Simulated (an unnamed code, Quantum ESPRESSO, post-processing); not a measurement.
# Thickness dependence of honeycomb BeS, part 5 of 8

Wanted: polarisability and band edges of honeycomb BeS, layer by layer.

Quantum ESPRESSO 7.5; plane-wave DFT, PBEsol, GBRV ultrasoft pseudopotentials; geometry by the unnamed code with PAW datasets.

So far. Step 7 (Bands along a path, 1 layer: no field): Along this path the valence top lies at K and the conduction bottom at M. Step 13 (Electrostatic potential, 2 layers): The slope in the vacuum is 0.100 eV/Å for an applied 0.10 V/Å, as it should be.

### 14. Band structure, 2 layers: no field

The input, n2.f0.bands.in:

```
&control
  prefix = 'n2.f0.bands'
  outdir = './out'
  pseudo_dir = './pseudo'
  calculation = 'bands'
  tefield = .true.
  dipfield = .true.
/
&system
  ibrav = 0
  nat = 4
  ntyp = 2
  ecutwfc = 40
  ecutrho = 200
  occupations = 'smearing'
  smearing = 'fd'
  degauss = 0.004
  edir = 3
  emaxpos = 0.97
  eopreg = 0.04
  eamp = 0.0
  nbnd = 14
/
&electrons
  conv_thr = 1e-07
  mixing_beta = 0.4
  electron_maxstep = 120
  mixing_mode = 'local-TF'
/
ATOMIC_SPECIES
  S   32.0600  s_pbesol_v1.4.uspp.F.UPF
  Be  9.0122  be_pbesol_v1.4.uspp.F.UPF
CELL_PARAMETERS angstrom
  3.43735012071650 0.00000000000000 -0.00000000000000
  -1.71867506035825 2.97683252624200 0.00000000000000
  -0.00000000000000 0.00000000000000 20.30000000000000
ATOMIC_POSITIONS crystal
  S   0.666666666667 0.333333333333 0.430950787861
  Be  0.333333333333 0.666666666667 0.461541719948
  S   0.333333333333 0.666666666667 0.569049128281
  Be  0.666666666667 0.333333333333 0.538458363909
K_POINTS crystal_b
4
  0.0000000000 0.0000000000 0.0000000000 12
  0.5000000000 0.0000000000 0.0000000000 12
  0.3333333333 0.3333333333 0.0000000000 12
  0.0000000000 0.0000000000 0.0000000000 1
```

Started as:

```sh
$ cp -r out/n2.f0.save out/n2.f0.bands.save
$ cp out/n2.f0.xml out/n2.f0.bands.xml
$ OMP_NUM_THREADS=1 mpirun -n 2 pw.x -nk 2 -in n2.f0.bands.in > n2.f0.bands.out
```

The log of the run:

```text
[banner, memory and clock lines left out]
Program PWSCF v.7.5 starts

          URL

     Presently no symmetry can be used with electric field

     Atomic positions and unit cell read from directory:
     ./out/n2.f0.bands.save/

     G-vector sticks info

     bravais-lattice index     =            0
     lattice parameter (alat)  =       6.4957  a.u.
     unit-cell volume          =    1401.7508 (a.u.)^3
     number of atoms/cell      =            4
     number of atomic types    =            2
     number of electrons       =        20.00
     number of Kohn-Sham states=           14
     kinetic-energy cutoff     =      40.0000  Ry
     charge density cutoff     =     200.0000  Ry
     Exchange-correlation= SLA  PW   PSX  PSC
                           (   1   4  10   8   0   0   0)

     celldm(1)=   6.495650  celldm(2)=   0.000000  celldm(3)=   0.000000
     celldm(4)=   0.000000  celldm(5)=   0.000000  celldm(6)=   0.000000

     crystal axes: (cart. coord. in units of alat)
               a(1) = (   1.000000   0.000000  -0.000000 )
               a(2) = (  -0.500000   0.866025   0.000000 )
               a(3) = (  -0.000000   0.000000   5.905712 )

     reciprocal axes: (cart. coord. in units 2 pi/alat)
               b(1) = (  1.000000  0.577350  0.000000 )
               b(2) = ( -0.000000  1.154701 -0.000000 )
               b(3) = (  0.000000  0.000000  0.169328 )

     PseudoPot. # 1 for S  read from file:
     ./pseudo/s_pbesol_v1.4.uspp.F.UPF
     Pseudo is Ultrasoft + core correction, Zval =  6.0
     Generated by new atomic code, or converted to UPF format
     Using radial grid of  907 points,  6 beta functions with:
                l(1) =   0
                l(2) =   0
                l(3) =   1
                l(4) =   1
                l(5) =   2
                l(6) =   2
     Q(r) pseudized with  8 coefficients,  rinner =    1.300   1.300   1.300
                                                       1.300   1.300

     PseudoPot. # 2 for Be read from file:
     ./pseudo/be_pbesol_v1.4.uspp.F.UPF
     Pseudo is Ultrasoft, Zval =  4.0
     Generated by new atomic code, or converted to UPF format
     Using radial grid of  769 points,  6 beta functions with:
                l(1) =   0
                l(2) =   0
                l(3) =   0
                l(4) =   1
                l(5) =   1
                l(6) =   2
     Q(r) pseudized with 10 coefficients,  rinner =    1.000   1.000   1.000
                                                       1.000   1.000

     atomic species   valence    mass     pseudopotential
     S                 6.00    32.06000     S ( 1.00)
     Be                4.00     9.01220     Be( 1.00)

     No symmetry found

   Cartesian axes

     site n.     atom                  positions (alat units)
         1        S      tau(   1) = (   0.5000000   0.2886751   2.5450713  )
         2        Be     tau(   2) = (  -0.0000000   0.5773503   2.7257325  )
         3        S      tau(   3) = (  -0.0000000   0.5773503   3.3606403  )
         4        Be     tau(   4) = (   0.5000000   0.2886751   3.1799800  )

     number of k points=    37  Fermi-Dirac smearing, width (Ry)=  0.0040
                       cart. coord. in units 2pi/alat
        k(    1) = (   0.0000000   0.0000000   0.0000000), wk =   0.0540541
        k(    2) = (   0.0416667   0.0240563   0.0000000), wk =   0.0540541
        k(    3) = (   0.0833333   0.0481125   0.0000000), wk =   0.0540541
        k(    4) = (   0.1250000   0.0721688   0.0000000), wk =   0.0540541
        k(    5) = (   0.1666667   0.0962250   0.0000000), wk =   0.0540541
        k(    6) = (   0.2083333   0.1202813   0.0000000), wk =   0.0540541
        k(    7) = (   0.2500000   0.1443376   0.0000000), wk =   0.0540541
        k(    8) = (   0.2916667   0.1683938   0.0000000), wk =   0.0540541
        k(    9) = (   0.3333333   0.1924501   0.0000000), wk =   0.0540541
        k(   10) = (   0.3750000   0.2165064   0.0000000), wk =   0.0540541
        k(   11) = (   0.4166667   0.2405626   0.0000000), wk =   0.0540541
        k(   12) = (   0.4583333   0.2646189   0.0000000), wk =   0.0540541
        k(   13) = (   0.5000000   0.2886751   0.0000000), wk =   0.0540541
        k(   14) = (   0.4861111   0.3127314   0.0000000), wk =   0.0540541
        k(   15) = (   0.4722222   0.3367877   0.0000000), wk =   0.0540541
        k(   16) = (   0.4583333   0.3608439   0.0000000), wk =   0.0540541
        k(   17) = (   0.4444444   0.3849002   0.0000000), wk =   0.0540541
        k(   18) = (   0.4305556   0.4089564   0.0000000), wk =   0.0540541
        k(   19) = (   0.4166667   0.4330127   0.0000000), wk =   0.0540541
        k(   20) = (   0.4027778   0.4570690   0.0000000), wk =   0.0540541
        k(   21) = (   0.3888889   0.4811252   0.0000000), wk =   0.0540541
        k(   22) = (   0.3750000   0.5051815   0.0000000), wk =   0.0540541
        k(   23) = (   0.3611111   0.5292377   0.0000000), wk =   0.0540541
        k(   24) = (   0.3472222   0.5532940   0.0000000), wk =   0.0540541
        k(   25) = (   0.3333333   0.5773503   0.0000000), wk =   0.0540541
        k(   26) = (   0.3055556   0.5292377   0.0000000), wk =   0.0540541
        k(   27) = (   0.2777778   0.4811252   0.0000000), wk =   0.0540541
        k(   28) = (   0.2500000   0.4330127   0.0000000), wk =   0.0540541
        k(   29) = (   0.2222222   0.3849002   0.0000000), wk =   0.0540541
        k(   30) = (   0.1944444   0.3367877   0.0000000), wk =   0.0540541
        k(   31) = (   0.1666667   0.2886751   0.0000000), wk =   0.0540541
        k(   32) = (   0.1388889   0.2405626   0.0000000), wk =   0.0540541
        k(   33) = (   0.1111111   0.1924501   0.0000000), wk =   0.0540541
        k(   34) = (   0.0833333   0.1443376   0.0000000), wk =   0.0540541
        k(   35) = (   0.0555556   0.0962250   0.0000000), wk =   0.0540541
        k(   36) = (   0.0277778   0.0481125   0.0000000), wk =   0.0540541
        k(   37) = (   0.0000000   0.0000000   0.0000000), wk =   0.0540541

     Dense  grid:    66983 G-vectors     FFT dimensions: (  30,  30, 180)

     Smooth grid:    47837 G-vectors     FFT dimensions: (  27,  27, 160)

     The potential is recalculated from file :
     ./out/n2.f0.bands.save/charge-density

     negative rho (up, down):  1.208E-04 0.000E+00

     Adding external electric field

     Computed dipole along edir(3) :
        Dipole                0.0000 Ry au,          0.0000 Debye
        Dipole field          0.0000 Ry au,

        Potential amp.       -0.0000 Ry
        Total length         36.8270 bohr

     Starting wfcs are   18 randomized atomic wfcs

     Band Structure Calculation
     Davidson diagonalization with overlap
     c_bands:  1 eigenvalues not converged

     ethr =  5.00E-10,  avg # of iterations = 58.5

     End of band structure calculation

          k = 0.0000 0.0000 0.0000 (  6077 PWs)   bands (ev):

  -101.2663-101.2635 -16.7048 -15.4193  -7.8734  -4.4223  -4.4223  -4.1487
    -3.2310  -3.2310   2.1985   2.4092   2.5948   2.5948

          k = 0.0417 0.0241 0.0000 (  6053 PWs)   bands (ev):

  -101.2663-101.2635 -16.6879 -15.4068  -7.8540  -4.6103  -4.4628  -4.0540
    -3.3424  -3.2549   2.2212   2.4379   2.5255   2.6746

          k = 0.0833 0.0481 0.0000 (  6061 PWs)   bands (ev):

  -101.2662-101.2635 -16.6376 -15.3700  -7.7965  -4.9781  -4.5763  -3.9514
    -3.6450  -3.3248   2.2434   2.3716   2.6629   2.8802

          k = 0.1250 0.0722 0.0000 (  6031 PWs)   bands (ev):

  -101.2661-101.2635 -16.5549 -15.3109  -7.7024  -5.4352  -4.7431  -4.1031
    -3.8634  -3.4346   2.0990   2.4620   2.6613   3.0218

          k = 0.1667 0.0962 0.0000 (  6033 PWs)   bands (ev):

  -101.2661-101.2636 -16.4417 -15.2329  -7.5752  -5.9425  -4.9405  -4.6051
    -3.8331  -3.5734   1.8828   2.5362   2.6589   3.2162

          k = 0.2083 0.1203 0.0000 (  6005 PWs)   bands (ev):

  -101.2660-101.2636 -16.3007 -15.1409  -7.4228  -6.4640  -5.1481  -5.1348
    -3.8248  -3.7279   1.6342   2.4441   2.8679   3.3367

          k = 0.2500 0.1443 0.0000 (  6013 PWs)   bands (ev):

  -101.2659-101.2638 -16.1361 -15.0421  -7.2772  -6.9510  -5.6452  -5.3504
    -3.8850  -3.8457   1.3697   2.3663   3.0901   3.3494

          k = 0.2917 0.1684 0.0000 (  6003 PWs)   bands (ev):

  -101.2658-101.2638 -15.9537 -14.9455  -7.4923  -7.0637  -6.0774  -5.5358
    -4.0338  -3.9010   1.1069   2.3203   3.0896   3.4685

          k = 0.3333 0.1925 0.0000 (  5985 PWs)   bands (ev):

  -101.2656-101.2639 -15.7614 -14.8619  -7.8935  -7.0806  -6.2926  -5.6962
    -4.1654  -3.9942   0.8648   2.3108   2.9151   3.6455

          k = 0.3750 0.2165 0.0000 (  5980 PWs)   bands (ev):

  -101.2655-101.2640 -15.5705 -14.8021  -8.2280  -7.3036  -6.2156  -5.8258
    -4.2736  -4.1227   0.6609   2.3364   2.7439   3.6449

          k = 0.4167 0.2406 0.0000 (  5962 PWs)   bands (ev):

  -101.2653-101.2641 -15.3970 -14.7736  -8.4732  -7.5571  -6.0317  -5.9208
    -4.3539  -4.2710   0.5086   2.3853   2.6181   3.5135

          k = 0.4583 0.2646 0.0000 (  5944 PWs)   bands (ev):

  -101.2652-101.2641 -15.2660 -14.7733  -8.6210  -7.7348  -5.9787  -5.8657
    -4.4031  -4.4026   0.4152   2.4229   2.5623   3.3761

          k = 0.5000 0.2887 0.0000 (  5942 PWs)   bands (ev):

  -101.2652-101.2641 -15.2142 -14.7794  -8.6700  -7.7979  -5.9981  -5.7970
    -4.4585  -4.4197   0.3839   2.4268   2.5614   3.3173

          k = 0.4861 0.3127 0.0000 (  5948 PWs)   bands (ev):

  -101.2652-101.2641 -15.2106 -14.7782  -8.6644  -7.7930  -6.0310  -5.7920
    -4.4567  -4.4507   0.4291   2.4735   2.5712   3.3247

          k = 0.4722 0.3368 0.0000 (  5970 PWs)   bands (ev):

  -101.2652-101.2642 -15.1998 -14.7746  -8.6477  -7.7787  -6.1250  -5.7774
    -4.5402  -4.4527   0.5605   2.6014   2.6078   3.3489

          k = 0.4583 0.3608 0.0000 (  5952 PWs)   bands (ev):

  -101.2651-101.2642 -15.1820 -14.7691  -8.6201  -7.7551  -6.2683  -5.7546
    -4.6780  -4.4505   0.7658   2.6552   2.8097   3.4004

          k = 0.4444 0.3849 0.0000 (  5954 PWs)   bands (ev):

  -101.2651-101.2642 -15.1577 -14.7625  -8.5819  -7.7231  -6.4461  -5.7265
    -4.8490  -4.4539   1.0252   2.7390   3.0301   3.5146

          k = 0.4306 0.4090 0.0000 (  5958 PWs)   bands (ev):

  -101.2651-101.2643 -15.1273 -14.7557  -8.5340  -7.6835  -6.6435  -5.7014
    -5.0321  -4.4659   1.3112   2.8638   3.1866   3.7581

          k = 0.4167 0.4330 0.0000 (  5974 PWs)   bands (ev):

  -101.2651-101.2643 -15.0916 -14.7499  -8.4772  -7.6382  -6.8472  -5.7010
    -5.1927  -4.4886   1.5877   3.0405   3.2676   3.6107

          k = 0.4028 0.4571 0.0000 (  5966 PWs)   bands (ev):

  -101.2650-101.2644 -15.0515 -14.7466  -8.4136  -7.5897  -7.0451  -5.7675
    -5.2767  -4.5237   1.8166   3.2124   3.3120   3.5424

          k = 0.3889 0.4811 0.0000 (  5982 PWs)   bands (ev):

  -101.2650-101.2645 -15.0081 -14.7475  -8.3460  -7.5422  -7.2258  -5.9049
    -5.2685  -4.5722   1.9746   3.1894   3.3357   3.8124

          k = 0.3750 0.5052 0.0000 (  5972 PWs)   bands (ev):

  -101.2649-101.2645 -14.9625 -14.7544  -8.2801  -7.5023  -7.3770  -6.0608
    -5.2080  -4.6350   2.0619   3.1327   3.3404   4.2550

          k = 0.3611 0.5292 0.0000 (  5982 PWs)   bands (ev):

  -101.2649-101.2646 -14.9163 -14.7691  -8.2249  -7.4842  -7.4788  -6.1945
    -5.1222  -4.7128   2.0953   3.1208   3.3237   4.7684

          k = 0.3472 0.5533 0.0000 (  5964 PWs)   bands (ev):

  -101.2648-101.2646 -14.8709 -14.7932  -8.1916  -7.5320  -7.4816  -6.2821
    -5.0218  -4.8053   2.0990   3.1536   3.2832   5.3153

          k = 0.3333 0.5774 0.0000 (  5958 PWs)   bands (ev):

  -101.2647-101.2647 -14.8283 -14.8282  -8.1828  -7.5147  -7.5147  -6.3117
    -4.9120  -4.9120   2.0963   3.2184   3.2184   5.7909

          k = 0.3056 0.5292 0.0000 (  5962 PWs)   bands (ev):

  -101.2648-101.2645 -14.9343 -14.7577  -8.1797  -7.6383  -7.3377  -6.2119
    -5.1617  -4.6763   2.1278   3.0290   3.3986   5.2055

          k = 0.2778 0.4811 0.0000 (  5972 PWs)   bands (ev):

  -101.2650-101.2644 -15.0887 -14.7179  -8.1011  -7.7451  -7.0688  -5.9744
    -5.4412  -4.4359   2.2413   2.8056   3.5969   4.6169

          k = 0.2500 0.4330 0.0000 (  5991 PWs)   bands (ev):

  -101.2652-101.2643 -15.2836 -14.7182  -7.9086  -7.7602  -6.7785  -5.7097
    -5.6624  -4.2110   2.4244   2.6075   3.7603   4.1025

          k = 0.2222 0.3849 0.0000 (  5975 PWs)   bands (ev):

  -101.2654-101.2641 -15.5052 -14.7611  -7.6543  -7.6121  -6.5693  -5.8572
    -5.3079  -4.0210   2.4773   2.6161   3.6974   3.8245

          k = 0.1944 0.3368 0.0000 (  6007 PWs)   bands (ev):

  -101.2656-101.2640 -15.7372 -14.8410  -7.4239  -7.2741  -6.5656  -5.7092
    -4.9310  -3.8816   2.4310   2.6854   3.4991   3.7007

          k = 0.1667 0.2887 0.0000 (  6017 PWs)   bands (ev):

  -101.2658-101.2639 -15.9644 -14.9463  -7.1458  -7.0804  -6.4179  -5.3845
    -4.5495  -3.7995   2.4553   2.5732   3.3716   3.5672

          k = 0.1389 0.2406 0.0000 (  6027 PWs)   bands (ev):

  -101.2659-101.2638 -16.1744 -15.0628  -7.2933  -6.6444  -5.9571  -5.0150
    -4.1830  -3.7705   2.4243   2.5131   3.0759   3.2870

          k = 0.1111 0.1925 0.0000 (  6017 PWs)   bands (ev):

  -101.2660-101.2636 -16.3573 -15.1767  -7.4821  -6.1434  -5.4300  -4.6257
    -3.8642  -3.7726   2.3263   2.5650   2.7930   3.0628

          k = 0.0833 0.1443 0.0000 (  6021 PWs)   bands (ev):

  -101.2661-101.2635 -16.5060 -15.2767  -7.6471  -5.6123  -4.9693  -4.1997
    -3.8427  -3.5683   2.2938   2.5672   2.5824   2.9184

          k = 0.0556 0.0962 0.0000 (  6049 PWs)   bands (ev):

  -101.2662-101.2635 -16.6154 -15.3540  -7.7712  -5.0970  -4.6525  -3.9185
    -3.7470  -3.3740   2.2857   2.4438   2.5433   2.8831

          k = 0.0278 0.0481 0.0000 (  6073 PWs)   bands (ev):

  -101.2663-101.2635 -16.6823 -15.4027  -7.8476  -4.6581  -4.4779  -4.0348
    -3.3768  -3.2643   2.2285   2.4694   2.4827   2.7215

          k = 0.0000 0.0000 0.0000 (  6077 PWs)   bands (ev):

  -101.2663-101.2635 -16.7048 -15.4193  -7.8734  -4.4223  -4.4223  -4.1487
    -3.2310  -3.2310   2.1985   2.4092   2.5948   2.5948

     XML data file, pseudopotentials, collected wavefunctions

```

Read from the output:

```
dipole along the normal              : 0 e·Å
valence top, on the run's zero       : -3.231 eV
conduction bottom, on the run's zero : 0.3839 eV
```

Band numbers count within the set of bands kept for display. Electronic bands along the path, in eV, zero at the highest filled level of the SCF mesh; v1 is the highest filled band, c1 the lowest empty one:

```
  point     v4     v3     v2     v1    c1    c2    c3    c4
      Γ  -1.19  -0.92   0.00   0.00  5.43  5.64  5.83  5.83
halfway  -2.41  -2.12  -0.65  -0.61  4.60  5.60  6.32  6.58
      M  -2.77  -2.57  -1.23  -1.19  3.62  5.66  5.79  6.55
halfway  -3.62  -2.47  -1.96  -1.26  4.82  6.27  6.50  6.84
      K  -4.28  -3.08  -1.68  -1.68  5.33  6.45  6.45  9.02
halfway  -3.19  -2.15  -1.32  -0.57  5.69  5.80  6.60  6.80
      Γ  -1.19  -0.92   0.00   0.00  5.43  5.64  5.83  5.83
```

The electronic bands as a text plot (rows in eV, shown from -5.4 to 5.8 only):

```
    5.6 |++++++++++++++++++++++           +++++++++++++++++++++++
    5.1 |    ++++                   ++++++
    4.7 |        +++              ++
    4.2 |           ++++        ++
    3.7 |               ++++++++
    3.2 |
    2.8 |
    2.3 |
    1.8 |
    1.4 |
    0.9 |
    0.4 |
    0.0 |******                                             *****
   -0.5 |   **********                            ************
   -1.0 |*** **     **********              ******    **  **  ***
   -1.4 | *******            ***************        **  **  ****
   -1.9 |   *  *****              ******* **    ****  **  ****
   -2.4 |    **   *******    ********       ****  ****  ****
   -2.9 |      **   *************    *********  **    ****
   -3.3 |        *               **           **********
   -3.8 |         ******           ***      **      **
   -4.3 |    *********  ***      ***********    ****  ******
   -4.7 |****         **   ******       ********            *****
   -5.2 |               ****************
         Γ                   M           K                      Γ
```

Along this path the valence top lies at Γ and the conduction bottom at M.

### 15. Polarisability from the dipole between 0 and 0.1 V/A, 2 layers

Numbers from this step:

| Item | Value |
| --- | --- |
| polarisability a cell | 3.735 Å³ |
| sheet polarisability 4πα/A | 4.588 Å |

The change of the potential energy, second field less first by z:

z (Å), change of the potential energy, second field less first (eV) and a bar from the least value:
```
      0.0     -0.392 #######
      0.5     -0.735 
      1.0     -0.685 #
      1.5     -0.635 ##
      2.0     -0.585 ###
      2.5     -0.535 ####
      3.0     -0.485 #####
      3.5     -0.435 ######
      4.0     -0.385 #######
      4.5     -0.335 ########
      5.0     -0.285 #########
      5.5     -0.235 ##########
      6.0     -0.185 ###########
      6.5     -0.137 ############
      7.0     -0.091 #############
      7.5     -0.052 ##############
      8.0     -0.028 ###############
      8.5     -0.019 ###############
      9.0     -0.015 ###############
      9.5     -0.012 ###############
     10.0     -0.003 ###############
     10.5      0.007 ###############
     11.0      0.013 ################
     11.5      0.017 ################
     12.0      0.022 ################
     12.5      0.037 ################
     13.0      0.068 #################
     13.5      0.110 ##################
     14.0      0.158 ###################
     14.5      0.207 ####################
     15.0      0.257 #####################
     15.5      0.307 ######################
     16.0      0.357 #######################
     16.5      0.407 ########################
     17.0      0.457 #########################
     17.5      0.507 ##########################
     18.0      0.557 ###########################
     18.5      0.607 ############################
     19.0      0.657 #############################
     19.5      0.707 ##############################
     20.0      0.159 ###################
```

(Part 5 of 8 ends here.)

[Logs are printed without paths, hosts, clocks, repeated set-up lines and the standing remarks that a program may print on its own settings, such as how far it seeks lower states.]

[Hosts, paths, dates, database ids (printed as entryN), source tags and the programs' standing remarks are cut or masked in the printed files.]

[Maps of the electrostatic potential energy from the unnamed code leave out the sawtooth potential of an applied field or a dipole correction, so their vacuum need not be flat; planar profiles and work functions include it.]
